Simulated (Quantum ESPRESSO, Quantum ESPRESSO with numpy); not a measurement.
## C: Seebeck coefficient, 900 K against p-type doping, fitted and tested on a withheld row

System: C, 2 C in the cell, space group Fd-3m. Cell as run: a = 2.513, b = 2.513, c = 2.513 Å, angles 60.0, 60.0, 60.0°, 2 atoms. From the study “Carriers in C”.

Method: DFT PBEsol, scalar-relativistic, plane waves, GBRV ultrasoft pseudopotentials (Quantum ESPRESSO 7.5). Settings shared by all rows: cutoff 45 Ry. Semilocal functionals usually give gaps that are too small, and light masses that are too light along with them. Without spin–orbit coupling the valence top is threefold; the coupling would split off one band and change the heavy-hole masses.

Mean of the diagonal.

Results; the value marked ? is withheld:

```tsv
p-type doping (cm⁻³)	Seebeck coefficient, 900 K (μV/K)
1.000e17	874.8
1.000e18	676.5
3.000e18	582.0
1.000e19	478.8
3.000e19	?
1.000e20	286.9
3.000e20	203.0
1.000e21	118.3
```

**Question.** What Seebeck coefficient, 900 K should the row at p-type doping = 3.000e19 cm⁻³ hold? Fit a suitable law to the other rows.

**Law.** For a non-degenerate semiconductor the Seebeck coefficient moves by (k/e) ln 10 = 198 μV/K for each decade of carriers, a straight line in log10 n. Only rows with |S| over 200 μV/K (a picked bound, near the onset of degeneracy) and past any maximum of |S| are used. In symbols, S = c0 + c1 log10 n, with Seebeck coefficient, 900 K in μV/K.

**Fit.** Least squares on 6 rows: the means are 18.8257 for log10 n and 517 for the value; the sums about the means are Sxx = 8.27271 and Sxy = -1602.97. So c1 = Sxy/Sxx = -193.766 and c0 = 517 − c1 × 18.8257 = 4164.78.

```tsv
p-type doping (cm⁻³)	log10 n	computed	fit	computed − fit
1.000e17	17	874.8	870.76	4.04
1.000e18	18	676.5	676.99	-0.49
3.000e18	18.477	582.0	584.57	-2.57
1.000e19	19	478.8	483.23	-4.43
1.000e20	20	286.9	289.46	-2.56
3.000e20	20.477	203.0	197.03	5.97
```

The slope is -194 μV/K a decade, 98 % of the non-degenerate 198.

**Prediction.** At p-type doping = 3.000e19 cm⁻³, log10 n = 19.477, so the law predicts 390.80 μV/K. The computed value is 385.7 μV/K, 5.10 below the prediction (1.3 % of it). The row lies between fitted rows, so this is an interpolation. The miss is 1.4 times the rms residual of the fit, 3.76.

Wall times in the study that this comes from, which may hold more runs than are used here (Quantum ESPRESSO's pw.x, PBEsol, C, 2 atoms, cutoff 45 Ry), all on 8 MPI ranks of Arm Neoverse V1, shared host:

| run | k-mesh | dense mesh | runs | wall time |
| --- | --- | --- | --- | --- |
| SCF | 8×8×8 | – | 1 | 0.98 s |
| cell relaxation | 10×10×10 | – | 1 | 2.4 s |
| SCF | 10×10×10 | – | 1 | 1.2 s |
| states at fixed density | 18×18×18 | 18×18×18 | 1 | 1.9 s |
| bands at fixed density | – | – | 4 | 0.87 to 1.4 s each |

Each time is that of one step. Some steps read the files of earlier runs, which need not all be listed here.

[Launcher and loader lines and one remark on files are left out of these logs.]

[Logs are printed without paths, hosts, clocks, repeated set-up lines and the standing remarks that a program may print on its own settings, such as how far it seeks lower states.]

[Hosts, paths, dates, database ids (printed as entryN), source tags and the programs' standing remarks are cut or masked in the printed files.]
